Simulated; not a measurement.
# Core levels in a random alloy: Mg13Sb3 (Sb on 19 % of the Mg sites, one arrangement)

Wanted: how composition and neighbours shift and broaden the core lines of Mg13Sb3 (Sb on 19 % of the Mg sites, one arrangement). Spin–orbit coupling is left out of the bands throughout.

Main program and level: unnamed code; DFT, PBE, plane-wave PAW, default files, scalar-relativistic.

Most raw output is cut from this account.

### Step 1. The structure

The cell holds 16 atoms: 13 Mg and 3 Sb. Its edges and angles: a = 7.768 Å, b = 7.768 Å, c = 8.427 Å, α = 115.6°, β = 64.4°, γ = 86.4°. It derives from Mg and Sb. How the cell was made: random alloy; site: Mg; solute: Sb; fraction 0.1875; sites picked by the rule 'random', which a small cell need not show; lattice typed at the start.

### Step 2. Relaxing the atoms

Atoms near a foreign or missing neighbour move off the ideal sites, so they are relaxed first.

input.yaml reads:

```yaml
crystal:
  lattice:
    - [-4.903060997, 2.8307835864, 5.3180536205]
    - [-4.903060997, 2.8307835864, -5.3180536205]
    - [-3.2687073313, -5.6615671729, 5.3180536205]
  atoms:
    - { symbol: Mg, position: [0.875, 0.625, 0.75] }
    - { symbol: Mg, position: [0.375, 0.125, 0.75] }
    - { symbol: Mg, position: [0.25, 0.75, 0.5] }
    - { symbol: Mg, position: [0.75, 0.25, 0.5] }
    - { symbol: Sb, position: [0.625, 0.875, 0.25] }
    - { symbol: Mg, position: [0.125, 0.375, 0.25] }
    - { symbol: Mg, position: [0.5, 0.5, 0.0] }
    - { symbol: Mg, position: [0.0, 0.0, 0.0] }
    - { symbol: Mg, position: [0.3333333333, 0.3333333333, 0.5] }
    - { symbol: Mg, position: [0.8333333333, 0.8333333333, 0.5] }
    - { symbol: Mg, position: [0.7083333333, 0.4583333333, 0.25] }
    - { symbol: Sb, position: [0.2083333333, 0.9583333333, 0.25] }
    - { symbol: Mg, position: [0.0833333333, 0.5833333333, 0.0] }
    - { symbol: Mg, position: [0.5833333333, 0.0833333333, 0.0] }
    - { symbol: Mg, position: [0.9583333333, 0.2083333333, 0.75] }
    - { symbol: Sb, position: [0.4583333333, 0.7083333333, 0.75] }
kpoints:
  mp_grid: { grid: [4, 4, 4] }
scf:
  occupations: { method: fermi_dirac, width: 0.08 }
  n_extra_bands: 16
hamiltonian:
  xc: pbe
  pseudopotentials: { kind: paw }
output:
  forces: true
relax:
  f_tol: 0.04
  max_steps: 35
  cell: {}
```

On the command line:

```console
$ dft run input.yaml --threads 4 --pin off --max-ram 14336MiB --backend cpu --events-out ev --progress --plain --runs-dir out
```

The job ended after 5.6 min (4 threads of Intel Xeon at 2.50GHz (Skylake/Cascade Lake), shared host; peak memory 1.6 GiB; 15 min of CPU time).

The steps of the relaxation:

| step | energy less that of the first step (eV) | largest force component (eV/Å) | pressure (GPa) | volume (Å³) |
| --- | --- | --- | --- | --- |
| 1 | 0.0000 | 0.6098 | -1.77 | 393.66 |
| 2 | -0.3560 | 0.2204 | -0.23 | 375.85 |
| 3 | -0.4333 | 0.1336 | 0.43 | 371.26 |
| 4 | -0.4513 | 0.0851 | -0.12 | 376.73 |
| 5 | -0.4612 | 0.0229 | 0.02 | 375.23 |
| 6* | -0.4599 | 0.0229 | 0.02 | 375.23 |

Relaxation steps marked * repeat the geometry before them on a plane-wave basis chosen anew for their cell, so energy and pressure can jump there.

| cell as run | before | after | change |
| --- | --- | --- | --- |
| a (Å) | 7.768 | 7.850 | +1.1 % |
| b (Å) | 7.768 | 7.300 | -6.0 % |
| c (Å) | 8.427 | 8.275 | -1.8 % |
| α (°) | 115.60 | 113.68 | -1.7 % |
| β (°) | 64.40 | 63.45 | -1.5 % |
| γ (°) | 86.42 | 88.14 | +2.0 % |
| volume (Å³/atom) | 24.60 | 23.45 | -4.7 % |

The atoms that moved most (Å, as changes of fractional coordinates times the final cell):

| atom | dx | dy | dz | length |
| --- | --- | --- | --- | --- |
| Sb12 | -0.038 | -0.246 | -0.267 | 0.365 |
| Sb16 | 0.164 | 0.180 | 0.044 | 0.247 |
| Sb5 | -0.053 | 0.126 | 0.173 | 0.220 |
| Mg14 | 0.114 | -0.107 | 0.017 | 0.157 |
| Mg9 | 0.113 | -0.051 | 0.031 | 0.128 |
| Mg6 | -0.102 | 0.058 | -0.027 | 0.120 |
| Mg3 | -0.071 | 0.049 | -0.063 | 0.107 |
| Mg1 | -0.068 | 0.036 | 0.061 | 0.098 |

This step gave:

```
free energy             : -44464.3333 eV
energy at zero smearing : -44464.2618 eV
smearing term TS        : 0.1432 eV
Fermi energy            : 7.114 eV
symmetry operations     : 1
pressure                : 0.02058 GPa
```

The relaxation ends with a largest force component of 0.023 eV/Å and a pressure of 0.02 GPa.

### Step 3. Valence states

The base run gives the projected DOS, from which the spectra are built.

input.yaml reads:

```yaml
crystal:
  lattice:
    - [-4.8447626994, 2.8701805812, 5.4687313886]
    - [-4.6065656786, 2.528102594, -5.0670349361]
    - [-3.4219054402, -5.4911466085, 5.1589992325]
  atoms:
    - { symbol: Mg, position: [0.8870867574, 0.6266380032, 0.7505544393] }
    - { symbol: Mg, position: [0.3757165648, 0.1272931038, 0.7566046243] }
    - { symbol: Mg, position: [0.2524844171, 0.7637827079, 0.4987161136] }
    - { symbol: Mg, position: [0.7451932801, 0.2531244639, 0.5073509359] }
    - { symbol: Sb, position: [0.6565313063, 0.8624736168, 0.2378239099] }
    - { symbol: Mg, position: [0.1329898827, 0.3887847364, 0.2498844368] }
    - { symbol: Mg, position: [0.5053167686, 0.510980318, -0.0020230776] }
    - { symbol: Mg, position: [0.0018646531, 0.0112266686, 0.0041000555] }
    - { symbol: Mg, position: [0.3260550996, 0.3176776137, 0.4983598653] }
    - { symbol: Mg, position: [0.8297248894, 0.8247978669, 0.5009879006] }
    - { symbol: Mg, position: [0.7071360675, 0.4505963452, 0.2430630795] }
    - { symbol: Sb, position: [0.1586748946, 0.9929007727, 0.2847976184] }
    - { symbol: Mg, position: [0.09720446, 0.5791463008, -0.0086319651] }
    - { symbol: Mg, position: [0.568717696, 0.0698861186, 0.0055670787] }
    - { symbol: Mg, position: [0.9463894282, 0.2059029974, 0.7589273756] }
    - { symbol: Sb, position: [0.475580501, 0.6814550323, 0.7139176095] }
kpoints:
  mp_grid: { grid: [4, 4, 4] }
scf:
  occupations: { method: fermi_dirac, width: 0.08 }
  n_extra_bands: 19
hamiltonian:
  xc: pbe
  pseudopotentials: { kind: paw }
output:
  forces: true
  stress: true
  dos:
    projected: true
    de: 0.05
    e_range: [-30, 12]
    method: { smearing: { sigma: 0.1, scheme: gaussian } }
```

Wall time 86 s (4 threads); peak memory 1.6 GiB; 4 min of CPU time.

This step gave:

```
zero of energy                                 : Fermi level
share of occupied states in no projected shell : 0.0723 of the occupied states in the window
DOS at the Fermi level                         : 6.994 states/eV/cell
```

The DOS has structure finer than the step of the table below, so its rows give means over 2 eV, whole bins alone (the curve runs from -30.0 to 3.83 eV). Peaks (eV: height): total -28.9: 128; Mg 3s -5.3: 3.17, -4.9: 3.83, -4.6: 3.40, -0.4: 3.45; Sb 5p -4.3: 3.00, -3.4: 3.72, -3.1: 3.73, -2.5: 3.04; Mg 3p* 1.9: 6.56, 2.8: 7.72, 3.6: 8.40; Sb 5s -10.1: 4.23, -9.7: 4.59, -9.3: 5.83.

* holds the states left over by the projection beside any projected weight of its own. Table of DOS by E, zero at the Fermi level; means over each step; values in states/eV/cell:

| E (eV) | total | Mg 3s | Sb 5p | Mg 3p* | Sb 5s | Sb 4d |
| --- | --- | --- | --- | --- | --- | --- |
| -28 | 13.5 | 0.00314 | 2.9e-4 | 1.6e-5 | 3.1e-5 | 13.5 |
| -26 | 0 | 0 | 0 | 0 | 0 | 0 |
| -24 | 0 | 0 | 0 | 0 | 0 | 0 |
| -22 | 0 | 0 | 0 | 0 | 0 | 0 |
| -20 | 0 | 0 | 0 | 0 | 0 | 0 |
| -18 | 0 | 0 | 0 | 0 | 0 | 0 |
| -16 | 0 | 0 | 0 | 0 | 0 | 0 |
| -14 | 0 | 0 | 0 | 0 | 0 | 0 |
| -12 | 0 | 0 | 0 | 0 | 0 | 0 |
| -10 | 2.96 | 0.508 | 0.0514 | 0.0191 | 2.38 | 0 |
| -8 | 0.0428 | 0.00344 | 7.6e-4 | 3.8e-4 | 0.0382 | 0 |
| -6 | 2.13 | 1.41 | 0.607 | 0.0220 | 0.0939 | 2.3e-4 |
| -4 | 5.84 | 2.61 | 2.76 | 0.257 | 0.212 | 0.00100 |
| -2 | 6.28 | 2.35 | 2.61 | 1.19 | 0.130 | 0.00102 |
| 0 | 6.84 | 2.62 | 1.38 | 2.77 | 0.0692 | 9.2e-4 |
| 2 | 8.19 | 1.71 | 0.695 | 5.75 | 0.0370 | 4.5e-4 |

Simulated valence spectra by photon energy, shown to 13 eV, since a deeper line would dwarf them at some energies; the 100 % can be that line's tail at the edge; this run's widths, added to any smearing of the DOS itself: Gaussian 0.45 eV, Lorentzian 0.2 eV plus 0.08 an eV of depth. The intensity by binding energy, zero at the Fermi level; values in % of the maximum within 13 eV:

| binding energy (eV) | 21.2 eV | 100 eV | 1486.7 eV | 5950 eV |
| --- | --- | --- | --- | --- |
| -1.0 | 3.24 | 7.04 | 6.37 | 3.61 |
| -0.5 | 6.77 | 12.6 | 10.1 | 6.38 |
| 0.0 | 33.3 | 57.1 | 37.8 | 26.8 |
| 0.5 | 62.3 | 97.3 | 66.6 | 48.9 |
| 1.0 | 71.0 | 96.3 | 73.4 | 55.8 |
| 1.5 | 80.8 | 96.8 | 81.5 | 63.6 |
| 2.0 | 90.7 | 99.9 | 90.4 | 71.7 |
| 2.5 | 92.1 | 94.6 | 91.3 | 73.2 |
| 3.0 | 98.6 | 98.0 | 98.0 | 78.9 |
| 3.5 | 96.2 | 96.7 | 97.6 | 79.0 |
| 4.0 | 82.2 | 86.9 | 86.3 | 69.3 |
| 4.5 | 75.2 | 87.2 | 82.8 | 65.6 |
| 5.0 | 61.7 | 80.6 | 72.4 | 56.3 |
| 5.5 | 41.5 | 64.6 | 54.3 | 40.9 |
| 6.0 | 22.9 | 41.8 | 34.5 | 25.1 |
| 6.5 | 9.84 | 21.4 | 19.3 | 13.7 |
| 7.0 | 5.10 | 14.9 | 14.9 | 10.8 |
| 7.5 | 3.46 | 14.2 | 15.3 | 12.1 |
| 8.0 | 2.84 | 17.0 | 19.3 | 17.4 |
| 8.5 | 3.04 | 26.6 | 31.8 | 33.1 |
| 9.0 | 4.48 | 50.8 | 62.5 | 71.9 |
| 9.5 | 5.70 | 69.4 | 85.1 | 99.7 |
| 10.0 | 4.94 | 60.4 | 72.2 | 82.6 |
| 10.5 | 3.03 | 37.2 | 43.6 | 46.3 |
| 11.0 | 1.66 | 21.3 | 24.5 | 22.3 |
| 11.5 | - | 15.3 | 17.3 | 12.9 |
| 12.0 | - | 13.0 | 14.6 | 9.04 |
| 12.5 | - | 12.1 | 13.4 | 7.12 |

Maxima picked by a test of local sharpness, so broad peaks and shoulders can be missing; peaks within 0.45 eV of a curve's cut are left out. Valence peaks, by row:

| photon energy (eV) | binding energy (eV) | height (% of the maximum within 13 eV) | main shell | its share (%) |
| --- | --- | --- | --- | --- |
| 21.2 | 9.55 | 5.714 | Sb 5p | 42.05 |
| 21.2 | 3.2 | 100 | Sb 5p | 89.94 |
| 100 | 28.85 | 1480 | Sb 4d | 99.99 |
| 100 | 9.55 | 69.74 | Sb 5s | 76.3 |
| 100 | 4.45 | 87.36 | Mg 3s | 53.04 |
| 100 | 3.2 | 99.49 | Mg 3s | 45.78 |
| 100 | 2 | 100 | Mg 3s | 44.75 |
| 100 | 1.2 | 97.91 | Mg 3s | 46.09 |
| 100 | 0.5 | 97.55 | Mg 3s | 49.11 |
| 1487 | 28.85 | 1612 | Sb 4d | 99.99 |
| 1487 | 9.55 | 85.36 | Sb 5s | 85.19 |
| 1487 | 3.25 | 100 | Sb 5p | 69.45 |
| 5950 | 28.85 | 436.2 | Sb 4d | 99.97 |
| 5950 | 9.5 | 100 | Sb 5s | 94.66 |
| 5950 | 3.25 | 80.77 | Sb 5p | 76.6 |

The intensity, Mg L2,3 has structure finer than the step of the table below, so its rows give means over 1 eV, whole bins alone (the curve runs from -30.0 to 1.43 eV). Peaks (eV: height): -9.9: 18.9, -4.8: 92.8, -0.4: 99.6.

Shapes are the site's partial DOS without matrix elements, which overweights lines from ligand s bands. Intensity, Mg L2,3 against emission energy less the core level's binding energy, zero at the Fermi level; means over each step:

| emission energy less the core level's binding energy (eV) | intensity, Mg L2,3 (% of the unpolarised maximum) |
| --- | --- |
| -29 | 0.109 |
| -28 | 0.0964 |
| -27 | 0.0769 |
| -26 | 0.0726 |
| -25 | 0.0753 |
| -24 | 0.0814 |
| -23 | 0.0899 |
| -22 | 0.101 |
| -21 | 0.115 |
| -20 | 0.132 |
| -19 | 0.154 |
| -18 | 0.184 |
| -17 | 0.223 |
| -16 | 0.279 |
| -15 | 0.363 |
| -14 | 0.501 |
| -13 | 0.766 |
| -12 | 1.46 |
| -11 | 5.10 |
| -10 | 16.7 |
| -9 | 10.4 |
| -8 | 3.96 |
| -7 | 7.39 |
| -6 | 47.6 |
| -5 | 89.0 |
| -4 | 83.6 |
| -3 | 83.7 |
| -2 | 83.5 |
| -1 | 87.9 |
| 0 | 53.3 |

Shapes are the site's partial DOS without matrix elements, which overweights lines from ligand s bands. Emission peaks, by row:

| line | energy (eV) | height (%) |
| --- | --- | --- |
| Mg L2,3 | -9.85 | 18.87 |
| Mg L2,3 | -4.8 | 92.81 |
| Mg L2,3 | -3.3 | 88.31 |
| Mg L2,3 | -2 | 86.51 |
| Mg L2,3 | -1.1 | 88.13 |
| Mg L2,3 | -0.4 | 100 |

Recipe: projected DOS times atomic cross section and asymmetry factor (unpolarised light, 45° from the beam), occupied states only, Fermi edge at 77 K, a Lorentzian width of 0.2 eV growing by 0.08 eV per eV of binding energy, and a resolution of 0.45 eV. Curves are cut 10 eV under the photon energy, above any shell that the free atom's threshold puts out of reach, or at the lower edge of the window: 11.2 eV at 21.2 eV, 30 eV at 100 eV, 30 eV at 1486.7 eV and 30 eV at 5950 eV. A star in tables and legends marks shells that hold the states left over by the projection (7.2 % of the filled ones), a stand-in for orbitals that the files don't project on. Matrix elements of the solid and inelastic losses aren't modelled, nor non-dipole terms, which matter above 3 keV.

Share of each shell in the spectrum's area (%), by photon energy:

| shell | 21.2 eV | 100 eV | 1486.7 eV | 5950 eV |
| --- | --- | --- | --- | --- |
| Mg 3s | 12.7 | 6.2 | 2.5 | 3.4 |
| Mg 3p* | 1.7 | 1.2 | 0.1 | 0.0 |
| Sb 5s | 0.8 | 2.8 | 3.6 | 13.2 |
| Sb 5p | 84.8 | 3.7 | 6.1 | 15.4 |
| Sb 4d | 0.0 | 86.1 | 87.8 | 67.9 |

The largest force component on a free atom is 0.023 eV/Å, so the atoms are at rest for these settings too. At the Fermi level the DOS is 6.99 states/eV a cell.

### Step 4. Core levels by total-energy differences

XPS shifts tell sites apart. Each chosen atom gets a core hole in a self-consistent pass of its own.

input.yaml reads:

```yaml
crystal:
  lattice:
    - [-4.8447626994, 2.8701805812, 5.4687313886]
    - [-4.6065656786, 2.528102594, -5.0670349361]
    - [-3.4219054402, -5.4911466085, 5.1589992325]
  atoms:
    - { symbol: Mg, position: [0.8870867574, 0.6266380032, 0.7505544393] }
    - { symbol: Mg, position: [0.3757165648, 0.1272931038, 0.7566046243] }
    - { symbol: Mg, position: [0.2524844171, 0.7637827079, 0.4987161136] }
    - { symbol: Mg_h, position: [0.7451932801, 0.2531244639, 0.5073509359] }
    - { symbol: Sb_h, position: [0.6565313063, 0.8624736168, 0.2378239099] }
    - { symbol: Mg, position: [0.1329898827, 0.3887847364, 0.2498844368] }
    - { symbol: Mg, position: [0.5053167686, 0.510980318, -0.0020230776] }
    - { symbol: Mg, position: [0.0018646531, 0.0112266686, 0.0041000555] }
    - { symbol: Mg, position: [0.3260550996, 0.3176776137, 0.4983598653] }
    - { symbol: Mg, position: [0.8297248894, 0.8247978669, 0.5009879006] }
    - { symbol: Mg, position: [0.7071360675, 0.4505963452, 0.2430630795] }
    - { symbol: Sb_h, position: [0.1586748946, 0.9929007727, 0.2847976184] }
    - { symbol: Mg, position: [0.09720446, 0.5791463008, -0.0086319651] }
    - { symbol: Mg_h, position: [0.568717696, 0.0698861186, 0.0055670787] }
    - { symbol: Mg_h, position: [0.9463894282, 0.2059029974, 0.7589273756] }
    - { symbol: Sb_h, position: [0.475580501, 0.6814550323, 0.7139176095] }
kpoints:
  mp_grid: { grid: [4, 4, 4] }
scf:
  occupations: { method: fermi_dirac, width: 0.08 }
  n_extra_bands: 16
hamiltonian:
  xc: pbe
  pseudopotentials: { kind: paw }
output:
  forces: true
  core_levels:
    shells: { Mg_h: "2p", Sb_h: "3d" }
    counted_from: fermi_level
    add_spin: false
```

Wall time 9.5 min (4 threads); peak memory 1.6 GiB; 29 min of CPU time.

Each level is the free energy with the hole less that without it. The electron goes to the Fermi level, so the difference is a binding energy from E_F. The hole's nearest image is 7.3 Å away, and the holes carry no spin, so absolute levels are rough.

| atom | region | shell | level (eV) | shift (eV) | j lines (eV) | doubts |
| --- | --- | --- | --- | --- | --- | --- |
| Mg4 | - | 2p | 50.13 | +0.21 | 50.31 / 50.04 | - |
| Sb5 | - | 3d | 527.37 | +0.00 | 532.98 / 523.64 | - |
| Sb12 | - | 3d | 527.27 | -0.11 | 532.87 / 523.53 | - |
| Mg14 | - | 2p | 50.17 | +0.25 | 50.35 / 50.08 | - |
| Mg15 | - | 2p | 49.92 | +0.00 | 50.10 / 49.83 | - |
| Sb16 | - | 3d | 527.37 | +0.00 | 532.97 / 523.64 | - |

Levels of p, d and f shells are means over their two j lines, weighted by degeneracy; the splitting comes from the atom's own solve. Shifts count from the last listed atom of each element.

The Mg 2p lines of the listed atoms alone (other atoms of the cell aren't counted), as Gaussians 0.5 eV wide, no depth weighting. Table of intensity by Mg 2p level; read off at these points:

Mg 2p level (eV), intensity (%) and a bar:
```
    48.80          0 
    49.00          0 
    49.20          0 
    49.40          4 #
    49.60         22 #######
    49.80         62 ###################
    50.00         97 #############################
    50.07        100 ##############################
    50.20         89 ###########################
    50.40         49 ###############
    50.60         16 #####
    50.80          3 #
    51.00          0 
    51.20          0
```

The Sb 3d5/2 lines of the listed atoms alone (other atoms of the cell aren't counted), as Gaussians 0.5 eV wide, no depth weighting. Table of intensity by Sb 3d5/2 level; read off at these points:

| Sb 3d5/2 level (eV) | intensity (%) |
| --- | --- |
| 522.6 | 0.00282 |
| 522.7 | 0.0208 |
| 522.8 | 0.123 |
| 522.9 | 0.589 |
| 523.0 | 2.30 |
| 523.1 | 7.25 |
| 523.2 | 18.6 |
| 523.3 | 38.7 |
| 523.4 | 65.3 |
| 523.5 | 89.7 |
| 523.6 | 100.0 |
| 523.7 | 90.3 |
| 523.8 | 66.1 |
| 523.9 | 39.2 |
| 524.0 | 18.8 |
| 524.1 | 7.24 |
| 524.2 | 2.25 |
| 524.3 | 0.566 |
| 524.4 | 0.114 |
| 524.5 | 0.0184 |
| 524.6 | 0.00242 |

(Part 1 of 2 ends here.)

[Logs are printed without paths, hosts, clocks, repeated set-up lines and the standing remarks that a program may print on its own settings, such as how far it seeks lower states.]

[Hosts, paths, dates, database ids (printed as entryN), source tags and the programs' standing remarks are cut or masked in the printed files.]

[Maps of the electrostatic potential energy from the program leave out the sawtooth potential of an applied field or a dipole correction, so their vacuum need not be flat; work functions include it.]
